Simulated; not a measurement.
# SrCa2 (Sr on 33 % of the Ca sites, one arrangement): spectral function in the small cell's zone, part 2 of 3

Wanted: the spectral function A(k,E) of SrCa2 (Sr on 33 % of the Ca sites, one arrangement) along the parent's path.

DFT, LDA, plane-wave PAW, default files, scalar-relativistic.

So far: Starting point; Relaxing the atoms.

The structure was built from a prototype and need not be the compound's stable phase.

### Step 3. Effective bands

The supercell folds the bands of 6 small cells together. Projecting each state on the small cell's wave vectors undoes that and gives the initial-state part of what angle-resolved photoemission maps, without matrix elements.

Contents of input.yaml:

```yaml
crystal:
  lattice:
    - [-2.051875, 3.5539517508, -6.71875]
    - [4.10375, 7.1079035016, 0.0]
    - [8.2075, 0.0, -6.71875]
  atoms:
    - { symbol: Sr, position: [0.3839575485, 0.4705260315, 0.867380089] }
    - { symbol: Ca, position: [0.0564608932, 0.638941308, 0.1940748956] }
    - { symbol: Sr, position: [0.3839575485, 0.9705260315, 0.867380089] }
    - { symbol: Sr, position: [0.7257955173, 0.807439117, 0.5223664721] }
    - { symbol: Ca, position: [0.0564608932, 0.138941308, 0.1940748956] }
    - { symbol: Sr, position: [0.7257955173, 0.307439117, 0.5223664721] }
    - { symbol: Ca, position: [0.9433052429, 0.3596202982, 0.8088193187] }
    - { symbol: Ca, position: [0.6170540791, 0.5252346682, 0.1408561217] }
    - { symbol: Ca, position: [0.9433052429, 0.8596202982, 0.8088193187] }
    - { symbol: Ca, position: [0.2734267191, 0.6982385771, 0.4665031027] }
    - { symbol: Ca, position: [0.6170540791, 0.0252346682, 0.1408561217] }
    - { symbol: Ca, position: [0.2734267191, 0.1982385771, 0.4665031027] }
kpoints:
  mp_grid: { grid: [4, 4, 4] }
scf:
  occupations: { method: fermi_dirac, width: 0.05 }
  n_extra_bands: 29
hamiltonian:
  xc: lda
  pseudopotentials: { kind: paw }
output:
  forces: true
  stress: true
  efg: { contact_densities: true }
  dos:
    projected: true
    de: 0.05
    e_range: [-30, 12]
    method: { smearing: { sigma: 0.1, scheme: gaussian } }
  eigenstates:
    kpoints:
      - [0.0, 0.0, 0.0]
      - [0.0, 0.1, 0.1]
      - [0.0, 0.2, 0.2]
      - [0.0, 0.3, 0.3]
      - [0.0, 0.4, 0.4]
      - [0.0, 0.5, 0.5]
      # [... 36 more points ...]
      - [-0.2222225, 0.27777667, 0.22222167]
      - [-0.166667, 0.333332, 0.166666]
    e_range: [-9.0, 4.0]
    unfold: { supercell_matrix: [[0, 1, -1], [2, 2, 0], [2, 0, -1]] }
```

Run with:

```bash
> dft run input.yaml --threads 8 --pin off --max-ram 12288MiB --backend cpu --events-out ev --progress --plain --runs-dir out
```

Numbers of over 12 decimals in the logs are rounded to 6 here.

The program printed:

```text
[...]
Sr: output.efg is read without spin–orbit coupling, which moves field gradients at and beside such atoms by some per cent and up to a factor of two; PAW files take it under magnetization.noncollinear and magnetization.spin_orbit
[...]
Crystal: 12 atoms, lattice volume = 587.939 Å³
Basis set: ecut = 420 eV, 11511 PW (Γ)
Bands: 89, of which v1, the nominal top of the filled ones, is band 60 counted from 1 (59 counted from 0)
Symmetry: 2 space group operations
[...]
k-points: 36 of 64 (time reversal used)
[...]
SCF iter   1: F=—  HF=-27957.239942 eV  |F-HF|=—  |Δ(HF+E_count)|=         —  Δρ=3.66e-3  dr2=5.99e-2  ethr=1.77e-3  ⟨swp⟩=14.1  Hψ=21355  notcnv=0  defer=15
[...]
SCF iter   7: F=-27957.246362 eV  HF=-27957.246362 eV  |F-HF|=1.55e-8  |Δ(HF+E_count)|=   7.27e-9  Δρ=2.41e-6  dr2=6.92e-8  ethr=8.33e-11  ⟨swp⟩=14.7  Hψ=17841  notcnv=0
SCF 1 converged in 7 iterations: F = -27957.246362 eV  dr2 = 6.92e-8
[...]
NSCF: frozen V_eff on 44 k-points
SCF converged after 7 iterations
Free energy (F): -27957.246362 eV
[...]
Internal energy: -27957.133524 eV  (E = F + TS)
E sigma→0 (E₀):  -27957.189943 eV
Entropy (-TS):   -0.112838 eV (-9.403 meV/atom)
Fermi energy:    4.451595 eV
[...]
--- Forces (eV/Å), atoms counted from 1 ---
  atom   1  Sr     0.00384470    -0.00210759    -0.00397377
  atom   2  Ca     0.00263579    -0.00139647     0.00422168
  atom   3  Sr     0.00384470    -0.00210759    -0.00397377
  atom   4  Sr     0.00194021    -0.00102145    -0.00039493
  atom   5  Ca     0.00263579    -0.00139647     0.00422168
  atom   6  Sr     0.00194021    -0.00102145    -0.00039493
  atom   7  Ca     0.00256923    -0.00155619    -0.00121252
  atom   8  Ca    -0.00341488     0.00187614    -0.00042518
  atom   9  Ca     0.00256923    -0.00155619    -0.00121252
  atom  10  Ca    -0.00757655     0.00420275     0.00178123
  atom  11  Ca    -0.00341488     0.00187614    -0.00042518
  atom  12  Ca    -0.00757655     0.00420275     0.00178123
  max |Σ_I F_I| component: 6.99e-6 eV/Å
--- Stress (GPa, compression-positive) ---
       -2.137075       0.000366       0.018903
        0.000366      -2.105879      -0.033982
        0.018903      -0.033982      -2.119791
  P = ⅓ Tr σ = -2.1209 GPa (-21.209 kbar)
--- PAW observables at the nuclei: V_zz in 10²¹ V/m², potentials from the cell's mean, atoms counted from 1 ---
  atom   1  Sr V_zz =    -0.986968   η = 0.6457   by run symmetry: allowed
            electrostatic potential = -5503.262001 V   contact ρ = 399288.913240 e/Å³
  atom   2  Ca V_zz =    -0.433192   η = 0.8542   by run symmetry: allowed
            electrostatic potential = -2209.174222 V   contact ρ = 40976.372095 e/Å³
  atom   3  Sr V_zz =    -0.986968   η = 0.6457   by run symmetry: allowed
            electrostatic potential = -5503.262001 V   contact ρ = 399288.913240 e/Å³
  atom   4  Sr V_zz =    -1.007640   η = 0.5670   by run symmetry: allowed
            electrostatic potential = -5503.270305 V   contact ρ = 399288.995252 e/Å³
  atom   5  Ca V_zz =    -0.433192   η = 0.8542   by run symmetry: allowed
            electrostatic potential = -2209.174222 V   contact ρ = 40976.372095 e/Å³
  atom   6  Sr V_zz =    -1.007640   η = 0.5670   by run symmetry: allowed
            electrostatic potential = -5503.270305 V   contact ρ = 399288.995252 e/Å³
  atom   7  Ca V_zz =    -0.135850   η = 0.6310   by run symmetry: allowed
            electrostatic potential = -2209.092876 V   contact ρ = 40976.274323 e/Å³
  atom   8  Ca V_zz =    -0.259138   η = 0.8204   by run symmetry: allowed
            electrostatic potential = -2209.111171 V   contact ρ = 40976.112818 e/Å³
  atom   9  Ca V_zz =    -0.135850   η = 0.6310   by run symmetry: allowed
            electrostatic potential = -2209.092876 V   contact ρ = 40976.274323 e/Å³
  atom  10  Ca V_zz =    -0.104015   η = 0.6289   by run symmetry: allowed
            electrostatic potential = -2209.082659 V   contact ρ = 40976.022610 e/Å³
  atom  11  Ca V_zz =    -0.259138   η = 0.8204   by run symmetry: allowed
            electrostatic potential = -2209.111171 V   contact ρ = 40976.112818 e/Å³
  atom  12  Ca V_zz =    -0.104015   η = 0.6289   by run symmetry: allowed
            electrostatic potential = -2209.082659 V   contact ρ = 40976.022610 e/Å³
--- Band table (eV; the first three rows and the last of 36) ---
  k-point 0: bands = [... 56 lower, 3.4713, 3.8290, 4.0239, 4.0662, 4.3649, 4.6051, 4.6408, 4.7394, ... 25 higher]
  k-point 1: bands = [... 56 lower, 3.6182, 3.8130, 4.0452, 4.2835, 4.4666, 4.5779, 4.6455, 4.6980, ... 25 higher]
  k-point 2: bands = [... 56 lower, 3.7368, 3.7510, 4.3164, 4.3808, 4.4822, 4.4828, 4.5523, 4.6624, ... 25 higher]
  k-point 35: bands = [... 56 lower, 3.6356, 3.6356, 4.6742, 4.6742, 4.6939, 4.6939, 4.7193, 4.7193, ... 25 higher]
```

Run time: 55 s. Hardware: 8 threads of AMD EPYC 7B13 (Zen 3), shared host; peak memory 3.5 GiB; 7.1 min of CPU time.

In the SCF lines HF is the Harris–Foulkes energy and dr2 the Hartree energy of the density residual, in eV; the loop may stop once dr2 is under the threshold and the program's other checks hold. Hψ counts applications of the Hamiltonian.

This step gave:

```yaml
pressure: -2.121 GPa
zero_of_energy: Fermi level
share_of_occupied_states_in_no_projected_shell: 0.0559 of the occupied states in the window
dos_at_the_fermi_level: 12.72 states/eV/cell
```

A(k,E), total over k along the path and E. Zero: Fermi level.

Ten even steps from '0' (0.00 eV⁻¹) to '9' (6.88 eV⁻¹), each cell a mean:
```
433333444323343345655421000000
002123223444322100144454444300
000110001111120000110124201242
000034444324520001100000333359
222333111353133221000000012243
002100223311001100000000034310
210000221001000121000000310000
000001000000100000000003100000
000010000000000000100131000000
000010000000010000023310000000
001100000000001000121000000000
121000000000000111100000000000
000000000000000000000000000000
000000000000000000000000000000
000000000000000000000000000000
000000000000000000000000000000
000000000000000000000000000000
000000000000000000000000000000
000000000000000000000000000000
000000000000000000000000000000
000000000000000000000000000000
000000000000000000000000000000
```
Columns: k along the path (Å⁻¹) from 0 to 4.28 (not evenly spaced); rows upwards: E (eV) from -8.7 to 1.99.

Peaks of A(k,E) at the labelled points: for each region the eleven nearest the zero at most, each over 6 % of that point's highest, and the highest may be left out; weight and spread sum the levels within three half widths or 0.3 eV, so near peaks share levels. Peaks of the spectral function:

```tsv
point	weight on	E (eV)	A (1/eV)	weight near the peak	rms spread of levels (eV)
Γ	total	-3.82	3.167	0.993	0
Γ	total	-1.12	2.937	1.003	0.047
Γ	total	-0.08	3.156	0.977	0
M	total	-1.18	2.821	1.005	0.053
M	total	-0.62	3.141	1.004	0.066
M	total	0.2	4.539	1.978	0.07
M	total	1.24	3.131	1.054	0.07
M	total	1.76	3.744	1.846	0.104
M	total	1.94	3.548	1.932	0.121
K	total	-0.26	7.261	2.934	0.065
K	total	0.48	3.415	1.041	0.051
K	total	1.26	4.923	1.96	0.073
K	total	1.94	3.088	0.906	0
A	total	-2.88	6.2	1.97	0.011
A	total	1.24	6.238	1.935	0.028
A	total	2.02	8.774	3.825	0.067
L	total	-0.76	5.385	1.954	0.042
L	total	0.06	3.808	1.744	0.098
L	total	1.3	5.312	1.973	0.051
H	total	0.22	9.759	5.707	0.123
H	total	0.32	10.09	5.916	0.136
```

The DOS has structure finer than the step of the table below, so its rows give means over 1 eV, whole bins alone (the curve runs from -25.1 to 1.73 eV). Peaks (eV: height): total -23.2: 217, -18.4: 109, 0.3: 37.5; Ca 3d* 0.3: 24.5, 1.5: 23.6; Ca 4s -2.8: 2.85, -2.1: 4.73, -1.3: 6.29; Sr 4d* 0.3: 12.3, 1.5: 11.8; Sr 5s -2.1: 2.28, -1.2: 3.06, -0.7: 3.12.

* holds the states left over by the projection beside any projected weight of its own, shared among the starred shells. DOS against E, zero at the Fermi level; means over each step; 7 of 9 lines; values in states/eV/cell:

```tsv
E (eV)	total	Ca 3d*	Ca 4s	Sr 4d*	Sr 5s	Sr 5p	Ca 4p
-24	0.0283	0	3.2e-5	0	2.3e-5	0	0
-23	48.0	0	0.0415	0	0.0262	0	0
-22	0	0	0	0	0	0	0
-21	0	0	0	0	0	0	0
-20	0	0	0	0	0	0	0
-19	2.98	0	0.00737	0	0.00529	0	2.3e-4
-18	21.0	0	0.0400	0	0.0223	0	0.00150
-17	0	0	0	0	0	0	0
-16	0	0	0	0	0	0	0
-15	0	0	0	0	0	0	0
-14	0	0	0	0	0	0	0
-13	0	0	0	0	0	0	0
-12	0	0	0	0	0	0	0
-11	0	0	0	0	0	0	0
-10	0	0	0	0	0	0	0
-9	0	0	0	0	0	0	0
-8	0	0	0	0	0	0	0
-7	0	0	0	0	0	0	0
-6	0	0	0	0	0	0	0
-5	0	0	0	0	0	0	0
-4	0.406	4.9e-4	0.266	2.5e-4	0.139	6.8e-4	5.8e-4
-3	3.02	0.0164	2.01	0.00822	0.955	0.0144	0.0128
-2	5.39	0.157	3.49	0.0786	1.61	0.0282	0.0264
-1	9.44	1.25	4.93	0.624	2.59	0.0233	0.0209
0	19.4	11.0	1.86	5.51	1.04	0.00562	0.00439
1	21.3	13.9	0.265	6.96	0.131	0.00127	9.0e-4
```

Sums over each group's atoms; a table of it gives point samples, which can step over narrow peaks. Table of DOS of the group by E, zero at the Fermi level; 7 of 18 lines; values in states/eV:

```tsv
E (eV)	Sr4: Sr 5s	Sr1: Sr 5s	Ca7: Ca 4s	Ca2: Ca 4s	Ca10: Ca 4s	Ca8: Ca 4s	Sr4: Sr 5p
-6	0	0	0	0	0	0	0
-4	0.00835	0.00835	0.00748	0.00808	0.00755	0.00800	1.4e-5
-2	0.990	1.01	0.952	1.06	1.00	1.01	0.0173
0	0.454	0.431	0.340	0.323	0.344	0.325	0.00182
```

Simulated valence spectra by photon energy, shown to 13 eV, since a deeper line would dwarf them at some energies; the 100 % can be that line's tail at the edge; this run's widths, added to any smearing of the DOS itself: Gaussian 0.15 eV, Lorentzian 0.2 eV plus 0.08 an eV of depth. Intensity against binding energy, zero at the Fermi level; values in % of the maximum within 13 eV:

```tsv
binding energy (eV)	21.2 eV	100 eV	150 eV	1486.7 eV	5950 eV
-1	2.08	2.97	3.78	6.90	4.60
0	69.5	68.9	68.4	53.2	36.0
1	34.5	43.7	49.0	96.1	95.8
2	8.36	16.6	21.7	66.9	70.1
3	2.76	8.02	11.5	40.0	40.8
4	0.690	2.66	4.31	13.3	10.6
5	0.286	1.79	3.24	9.32	5.60
6	0.174	1.76	3.32	9.66	5.33
7	0.119	1.87	3.62	10.7	5.76
8	0.0870	2.06	4.07	12.4	6.57
9	0.0666	2.34	4.65	14.6	7.75
10	0.0526	2.70	5.42	17.6	9.42
11	0.0427	3.18	6.43	21.7	11.8
12	-	3.83	7.80	27.7	15.4
```

Maxima picked by a test of local sharpness, so broad peaks and shoulders can be missing; peaks within 0.45 eV of a curve's cut are left out. Valence peaks, by row:

```tsv
photon energy (eV)	binding energy (eV)	height (% of the maximum within 13 eV)	main shell	its share (%)
21.2	0.15	100	Ca 3d*	69.51
100	23.2	361.4	Ca 3p	99.63
100	18.45	59.53	Sr 4p	72.49
100	0.2	100	Ca 3d*	87.14
150	23.2	705.1	Ca 3p	99.54
150	18.4	137.4	Sr 4p	77.26
150	0.2	100	Ca 3d*	73.94
1487	23.2	1116	Ca 3p	97.11
1487	18.4	1125	Sr 4p	95.69
1487	2	67.08	Ca 4s	61.52
1487	1.15	97.9	Ca 4s	58.8
1487	0.7	100	Ca 4s	51.34
5950	23.2	308.8	Ca 3p	92.72
5950	18.4	759.8	Sr 4p	98.27
5950	2.05	70.34	Ca 4s	56.56
5950	1.2	100	Ca 4s	55.75
5950	0.75	96.17	Ca 4s	52.45
```

Window up to 1.7 eV. Shell moments, by row:

```tsv
element	shell	occupied states an atom	centre of occupied part (eV)	rms width of occupied part (eV)	centre up to the window's top (eV)	rms width up to the window's top (eV)
Sr	5s	1.561	-1.671	2.02	-1.533	2.052
Sr	4p	5.98	-18.38	0.09038	-18.38	0.09038
Ca	4s	1.544	-1.707	1.865	-1.568	1.909
Ca	3p	5.991	-23.2	0.0801	-23.2	0.0801
Sr	4d*	0.4469	-0.5211	0.4949	0.7785	0.7058
Ca	3d*	0.4469	-0.5211	0.4949	0.7785	0.7058
```

The spectra weight each projected shell by its atomic cross section (Dirac–Hartree–Slater) and angular factor, for unpolarised light with the analyser at 90° from the beam. Broadening, on top of any smearing of the DOS itself: a Gaussian of 0.15 eV and a Lorentzian of 0.2 eV plus 0.08 times the binding energy (full widths), Fermi edge at 77 K. Curves are cut 10 eV under the photon energy, above any shell that the free atom's threshold puts out of reach, or at the lower edge of the window: 11.2 eV at 21.2 eV, 25.1 eV at 100 eV, 25.1 eV at 150 eV, 25.1 eV at 1486.7 eV and 25.1 eV at 5950 eV. A star in tables and legends marks shells that hold the states left over by the projection (5.6 % of the filled ones), a stand-in for orbitals that the files don't project on. Dipole terms alone, which is rough above 3 keV; no background, satellites or final-state effects.

How the area divides among the shells (%):

```tsv
shell	21.2 eV	100 eV	150 eV	1486.7 eV	5950 eV
Sr 5s	1.4	0.7	0.5	1.1	3.5
Sr 4p	0.0	8.3	10.6	43.7	62.9
Ca 4s	7.7	2.2	1.6	2.3	4.7
Ca 3p	0.0	81.9	83.8	52.3	28.7
Sr 4d*	26.4	0.2	0.5	0.4	0.1
Ca 3d*	64.5	6.7	3.0	0.1	0.0
```

States with weight above 0.08 nearest the zero at Γ of the zone, within the window kept, -3.8 to 2.0 eV (levels that the program groups as degenerate share a row):

```tsv
E (eV)	weight, total
-3.82	0.99
-1.13	0.80
-1.07	0.09
-0.98	0.11
-0.09	0.98
2.02	0.95
```

States with weight above 0.08 nearest the zero at M of the zone, within the window kept, -3.8 to 2.0 eV (levels that the program groups as degenerate share a row):

```tsv
E (eV)	weight, total
-1.20	0.49
-1.18	0.23
-1.08	0.28
-0.62	0.90
0.15	0.68
0.19	0.33
0.29	0.79
0.34	0.17
1.25	0.83
1.35	0.10
```

States with weight above 0.08 nearest the zero at K of the zone, within the window kept, -3.8 to 2.0 eV (levels that the program groups as degenerate share a row):

```tsv
E (eV)	weight, total
-0.30	0.99
-0.26	0.97
-0.14	0.98
0.48	0.94
1.22	0.93
1.30	0.65
1.39	0.31
1.95	0.91
```

States with weight above 0.08 nearest the zero at A of the zone, within the window kept, -3.8 to 2.0 eV (levels that the program groups as degenerate share a row):

```tsv
E (eV)	weight, total
-2.89	0.98
-2.87	0.99
1.23	0.95
1.24	0.96
1.97	0.92
1.99	0.97
```

The largest force component on a free atom is 0.008 eV/Å, so the atoms are at rest for these settings too. At the Fermi level the DOS is 12.72 states/eV a cell.

(Continued in part 3 of 3.)

[Logs are printed without paths, hosts, clocks, repeated set-up lines and the standing remarks that a program may print on its own settings, such as how far it seeks lower states.]

[Hosts, paths, dates, database ids (printed as entryN), source tags and the programs' standing remarks are cut or masked in the printed files.]

[Maps of the electrostatic potential energy from the program leave out the sawtooth potential of an applied field or a dipole correction, so their vacuum need not be flat; work functions include it.]
